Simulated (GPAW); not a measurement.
# Work function of 1T-BiSCl monolayer at several levels, part 2 of 2

Wanted: work functions and dipole of 1T-BiSCl monolayer, with the cost of each level. Where a layer proves gapped, the work function hangs on where the smearing puts the Fermi level, and the band edges take its place.

GPAW 26.7.0; GPAW, PAW setups; layer in a repeated cell with vacuum, relaxation of atoms and in-plane cell (the session's first sound run).

So far, upper work function (eV): step 3 (the slab's potential, PBE, GPAW) 5.77; step 6 (GPAW, PAW setups) 6.14; step 7 (revPBE) 5.66; step 8 (LDA) 6.05; step 9 (mode fd, grid spacing 0.18 Å, PBE, GPAW) 5.77.

## 10. Atomic orbitals: mode = "lcao"

Atom-centred orbitals end a few angstrom from the surface, which tests how much the density's tail matters.

run.py

```python
import json
import numpy as np
from ase import Atoms
from gpaw import GPAW

slab = Atoms(
    ['Cl', 'Bi', 'S'],
    positions=[
        [2.03160, 1.17294, 8.00000],
        [0.00000, -0.00000, 9.76086],
        [-0.00000, 2.34588, 11.18582]],
    cell=[[4.06319, -0.0, 0.0], [-2.0316, 3.51882, 0.0], [0.0, 0.0, 19.1858]],
    pbc=[True, True, False])

slab.calc = GPAW(mode='lcao', basis='dzp', h=0.18, xc='PBE', kpts={'size': (9, 9, 1), 'gamma': True},
                 occupations={'name': 'fermi-dirac', 'width': 0.05}, nbands='120%',
                 convergence={'density': 1e-05}, maxiter=200,
                 poissonsolver={'dipolelayer': 'xy'},
                 symmetry={'tolerance': 1e-3}, txt='slab.txt')
result = {}
energy = slab.get_potential_energy()
fermi = slab.calc.get_fermi_level()
v = slab.calc.get_electrostatic_potential().mean((0, 1)) - fermi
n = slab.calc.get_pseudo_density().mean((0, 1))
L = slab.cell[2, 2]
z = np.arange(len(v)) * L / len(v)
low, high = slab.positions[:, 2].min(), slab.positions[:, 2].max()
below, above = np.interp([low - 5.8, high + 5.8], z, v)
slopes = [np.interp(x, z, np.gradient(v, z)) for x in (low - 5.8, high + 5.8)]
eps = np.array([[slab.calc.get_eigenvalues(k, s) for k in range(len(slab.calc.get_ibz_k_points()))]
                for s in range(slab.calc.get_number_of_spins())]) - fermi
top, bottom = eps[eps < 0].max(), eps[eps > 0].min()
dipole = slab.get_dipole_moment()[2]
print(f'energy {energy:.4f} eV, Fermi level {fermi:.4f} eV, dipole {dipole:.5f} e A')
print(f'potential 5.8 A off the faces, from the Fermi level: lower {below:.4f} eV, upper {above:.4f} eV')
print(f'slope of the potential there: lower {slopes[0]:.5f}, upper {slopes[1]:.5f} eV/A')
print(f'nearest levels on the mesh: {top:.4f} and {bottom:.4f} eV')
print('magnetic moment', round(slab.get_magnetic_moment(), 3))
result.update(energy=energy, fermi=fermi, dipole=dipole, below=below, above=above, slopes=slopes, edges=[top, bottom],
              z=z.tolist(), v=v.tolist(), n=n.tolist(), positions=slab.positions.tolist(),
              forces=slab.get_forces(apply_constraint=False).tolist(), moments=slab.get_magnetic_moments().tolist())
json.dump(result, open('result.json', 'w'))
```

Command:

```
$ OMP_NUM_THREADS=1 OPENBLAS_NUM_THREADS=1 python run.py
```

It took 19 s on 1 thread of Arm Neoverse V1, shared host; peak memory 0.28 GiB.

This step gave:

```
dipole along the normal                    : 0.01136 e·Å
levels nearest the Fermi level on the mesh : -0.9557, 0.8454 eV from the Fermi level
upper work function                        : 5.631 eV
lower work function                        : 5.775 eV
upper ionisation energy                    : 6.587 eV
```

The electrostatic potential energy of an electron (without an applied field's), less the Fermi level, planar mean by z:

z (Å), electrostatic potential energy of an electron (without an applied field's), less the Fermi level, planar mean (eV) and a bar from the least value:
```
      0.0        5.7 ##############################
      0.5        5.8 ##############################
      1.0        5.8 ##############################
      1.5        5.8 ##############################
      2.0        5.8 ##############################
      2.5        5.8 ##############################
      3.0        5.8 ##############################
      3.5        5.8 ##############################
      4.0        5.8 ##############################
      4.5        5.8 ##############################
      5.0        5.8 ##############################
      5.5        5.8 ##############################
      6.0        5.8 ##############################
      6.5        5.7 ##############################
      7.0        4.8 #############################
      7.5        0.2 #####################
      8.0       -9.4 #######
      8.5       -2.3 #################
      9.0       -3.1 ################
      9.5      -12.9 #
     10.0      -13.6 
     10.5       -5.7 ############
     11.0       -9.4 ######
     11.5       -4.8 ##############
     12.0        3.1 ##########################
     12.5        5.2 #############################
     13.0        5.6 ##############################
     13.5        5.6 ##############################
     14.0        5.6 ##############################
     14.5        5.6 ##############################
     15.0        5.6 ##############################
     15.5        5.6 ##############################
     16.0        5.6 ##############################
     16.5        5.6 ##############################
     17.0        5.6 ##############################
     17.5        5.6 ##############################
     18.0        5.6 ##############################
     18.5        5.6 ##############################
     19.0        5.6 ##############################
```

The highest filled level lies 0.956 eV under the Fermi level, so the ionisation energy from the upper face is 5.631 + 0.956 = 6.587 eV, against 6.717 eV in the base run.

## 11. The ladder

Times are for 1 thread of Arm Neoverse V1, shared host. Results by setting:

| no. | run | upper ionisation energy (eV) | time | memory (GiB) |
| --- | --- | --- | --- | --- |
| 1 | pw | 6.717 | 24 s | 0.21 |
| 2 | RPBE | 6.648 | 26 s | 0.21 |
| 3 | optPBE vdW | 6.928 | 38 s | 0.4 |
| 4 | vdW DF2 | 7.091 | 36 s | 0.4 |
| 5 | revPBE | 6.640 | 25 s | 0.21 |
| 6 | LDA | 6.907 | 24 s | 0.21 |
| 7 | fd | 6.714 | 95 s | 0.5 |
| 8 | lcao | 6.587 | 19 s | 0.28 |

## 12. Side by side

Results and costs are gathered.

This step: comparison of work functions, dipole and cost (GPAW 26.7.0).

Ladder, by row:

| step | code | work function, upper (eV) | work function, lower (eV) | dipole (e Å) | wall time (s) | peak memory (GiB) | threads |
| --- | --- | --- | --- | --- | --- | --- | --- |
| pw | GPAW | 5.771 | 6.057 | 0.02259 | 24.27 | 0.21 | 1 |
| RPBE | GPAW | 5.651 | 5.929 | 0.02202 | 26.18 | 0.21 | 1 |
| optPBE-vdW | GPAW | 5.963 | 6.239 | 0.02186 | 38.04 | 0.4 | 1 |
| vdW-DF2 | GPAW | 6.143 | 6.427 | 0.02248 | 35.64 | 0.4 | 1 |
| revPBE | GPAW | 5.656 | 5.934 | 0.02201 | 25.37 | 0.21 | 1 |
| LDA | GPAW | 6.047 | 6.363 | 0.02503 | 23.51 | 0.21 | 1 |
| fd | GPAW | 5.77 | 6.057 | 0.02269 | 95.31 | 0.5 | 1 |
| lcao | GPAW | 5.631 | 5.775 | 0.01136 | 18.69 | 0.28 | 1 |

## 13. A changed run

One more run, with changed settings.

This step: GPAW, PAW setups; slab in vacuum (GPAW 26.7.0).

Changes to run.py since step 10:

```diff
@@ -3,3 +3,4 @@
 from ase import Atoms
-from gpaw import GPAW
+from gpaw import GPAW, PW
+from gpaw.external import ConstantElectricField
 
@@ -14,6 +15,7 @@
 
-slab.calc = GPAW(mode='lcao', basis='dzp', h=0.18, xc='PBE', kpts={'size': (9, 9, 1), 'gamma': True},
-                 occupations={'name': 'fermi-dirac', 'width': 0.05}, nbands='120%',
-                 convergence={'density': 1e-05}, maxiter=200,
+slab.calc = GPAW(mode=PW(400), xc='PBE', kpts={'size': (9, 9, 1), 'gamma': True},
+                 occupations={'name': 'fermi-dirac', 'width': 0.05}, nbands='160%',
+                 convergence={'density': 1e-05}, maxiter=50,
                  poissonsolver={'dipolelayer': 'xy'},
+                 external=ConstantElectricField(3.0, [0, 0, 1]),
                  symmetry={'tolerance': 1e-3}, txt='slab.txt')
```

The job ended after 2.1 min (1 thread; peak memory 0.32 GiB).

The run finished. A setting was moved off its sound value on purpose, so it serves as a test and not as the result.

The fault put into the input: a field far too strong (field = 3.0).

Side by side:

| quantity | this run | sound run | difference |
| --- | --- | --- | --- |
| dipole along the normal (e·Å) | 2.0939 | 0.022590 | 2.07 |

One result that differs is the dipole along the normal, 2.09 e·Å against 0.0226 e·Å.

## 14. What came out

```
work function, upper and lower face (Fermi level placed in the gap by the smearing) : 5.771 and 6.057 eV
ionisation energy from the upper face (highest filled level on the mesh)            : 6.72 eV
electron affinity from the upper face (lowest empty Kohn-Sham level on the mesh)    : 4.94 eV
dipole along the normal                                                             : 0.0226 e Å
```

With plane waves and PBE the ionisation energy from the upper face is 6.72 eV and the Kohn-Sham electron affinity 4.94 eV. The two faces differ by 0.29 eV, the step that the slab's dipole makes (e p/(ε0 A) gives 0.29 eV), so the dipole layer is needed. The levels nearest the Fermi level on the mesh lie 1.78 eV apart, so the slab is gapped there: the smearing puts the Fermi level inside the gap, and from either face the ionisation energy is the work function plus 0.95 eV. Both are Kohn-Sham levels on the mesh, and semilocal gaps are too small, so the affinity tends to come out too large and the ionisation energy too small. Work functions of a gapped slab move with the place of the Fermi level in the gap; over the runs without a planted fault the highest filled level on the mesh lies 6.59 (lcao) to 7.09 eV (vdW-DF2) under the upper vacuum level. With elements this heavy, spin-orbit coupling can move band edges by tenths of an eV. The relaxation of atoms and cell ran in a fully periodic cell without the dipole layer, so the atoms of this polar layer felt a small spurious field. The layer's cell and atoms come from the relaxation; spin-orbit coupling and temperature are left out.

[Logs are printed without paths, hosts, clocks, repeated set-up lines and the standing remarks that a program may print on its own settings, such as how far it seeks lower states.]

[Hosts, paths, dates, database ids (printed as entryN), source tags and the programs' standing remarks are cut or masked in the printed files.]
